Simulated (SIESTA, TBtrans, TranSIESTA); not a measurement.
# Transport through BN in line between two Pt chains, part 5 of 5

A study of how the conductance of BN in line between two Pt chains changes with the level of theory. The current runs along the third cell vector; the first and last atoms are layers of the leads.

SIESTA 5.4.2, TranSIESTA 5.4.2 and TBtrans 5.4.2; PBE, numerical atomic orbitals (DZP), PseudoDojo norm-conserving files converted to PSML; other levels are named step by step (the session's first sound run).

So far, transmission at the Fermi level: step 4 (T(E) at 0 V, case PBE, DZP) 1.92; step 6 (case basis SZ) 2.10; step 8 (case basis SZP) 1.86; step 10 (case energy shift 0.02 Ry) 1.92; step 12 (case basis TZP) 1.93.

### Step 16. Transmission at zero bias

This step: PBE, numerical atomic orbitals (DZP), PseudoDojo norm-conserving files converted to PSML; open system by non-equilibrium Green functions (TBtrans 5.4.2).

TBT.fdf

```
TS.Voltage 0 eV
%block TBT.k
  1 0 0 0.0
  0 1 0 0.0
  0 0 1 0.0
%endblock TBT.k
%block TBT.Contour.line
  from -2.0125 eV to 2.0125 eV
  delta 0.025 eV
  method mid-rule
%endblock TBT.Contour.line
TBT.T.Bulk true
TBT.DOS.Gf true
TBT.T.Eig 3
TBT.Elecs.Eta 0.0001 eV
TBT.DOS.A true
TBT.Current.Orb true
%include DEV.fdf
```

Run with:

```sh
> OMP_NUM_THREADS=1 mpirun -n 2 tbtrans TBT.fdf > dzp.v0.tbt0.out
```

Output:

```text
[set-up: chosen lines alone; mixer, timer, moment and ruler lines and repeats of a warning are left out throughout]
                           *  WELCOME TO TBtrans  *
reinit: Reading from file TBT.fdf
reinit: System Label: DEV
tbt: Number of transport k-points = 1
tbt: Electronic temperature (reference)             =  100.0000 K
tbt: No applied bias
tbt:           >> Electrodes <<
tbt: >> Left
tbt:   Chemical shift                               =    0.000000 eV
tbt:   Electronic temperature                       =  100.000000 K
tbt:   Electrode self-energy imaginary Eta          =  0.1000E-03 eV
tbt: >> Right
tbt:   Chemical shift                               =    0.000000 eV
tbt:   Electronic temperature                       =  100.000000 K
tbt:   Electrode self-energy imaginary Eta          =  0.1000E-03 eV
ts:              >> TBtrans contour <<
 Left principal cell is perfect!
 Right principal cell is perfect!
Region (6): [A]-device
  [ 5 -- 10 ]
  [ 1 -- 4 ]
  [ 5 -- 7 ]
  [ 11 -- 14 ]
  [ 9 -- 10 ]
Region (3): [TRI] device region
tbt: [memory] sum of electrode and sparse: 1.139 MB
tbt: Estimated file size of DEV.TBT.nc: 5.019 MB
[...]
Currents (ensure entire Fermi function window):
Left -> Right, V [V] / I [A]:  0.00000     V /  0.00000     A
Left -> Right, V [V] / P [W]:  0.00000     V /  0.00000     W
```

The job ended after 4.2 s (2 MPI ranks of Arm Neoverse V2, shared host; peak memory 0.2 GiB).

The run finished with changed settings (mesh = 150 and temperature = 100); it serves as a test.

The two runs compared:

```
                       quantity  this run  sound run  difference
transmission at the Fermi level    1.9257     1.9238     0.00189
      open channels of the lead    3.9981     3.9981      1.7e-6
```

### Step 17. Summary of results

```json
{
 "conductance, PBE, DZP": "1.92 G₀",
 "conductance, basis SZ": "2.10 G₀",
 "conductance, basis SZP": "1.86 G₀",
 "conductance, energy shift 0.02 Ry": "1.92 G₀",
 "conductance, basis TZP": "1.93 G₀"
}
```

**Reading.** The conductance is 1.92 G0 by PBE, DZP and spans 1.86 (basis SZP) to 2.10 G0 (basis SZ) over the 5 levels of the ladder counted here; side tests aren't counted. So the choice hardly matters here. In the case PBE, DZP the junction passes 48 % of what the lead's channels allow. Among rungs that give a conductance the cost spans 1.3 to 2.3 core-minutes on shared hosts, where costs within about 30 % count as alike and the number of cycles enters too; among the ladder's rungs the cheapest within 10 % of the conductance by PBE, DZP is basis SZ or basis SZP, a match at the Fermi level that need not hold over the whole curve. The geometry stands as built, unrelaxed; at zero bias the first case bears forces up to 4.0 eV/Å on atoms away from the electrode layers. No spin polarisation was allowed, although thin structures of Pt can carry moments. The leads are evenly spaced chains of single atoms, an idealisation: real ones can dimerise or buckle, and some carry moments. Spin-orbit coupling is left out. Of the session's 19 records, 4 are not shown: repeated electrode runs and relaxations, cycles of the same form as earlier ones, some side tests of settings, or summaries that rest on unsound runs.

[Logs are printed without paths, hosts, clocks, repeated set-up lines and the standing remarks that a program may print on its own settings, such as how far it seeks lower states.]

[Hosts, paths, dates, database ids (printed as entryN), source tags and the programs' standing remarks are cut or masked in the printed files.]

[The hand estimate by Mott's formula is printed only where it lies within 25 % of the full integral.]
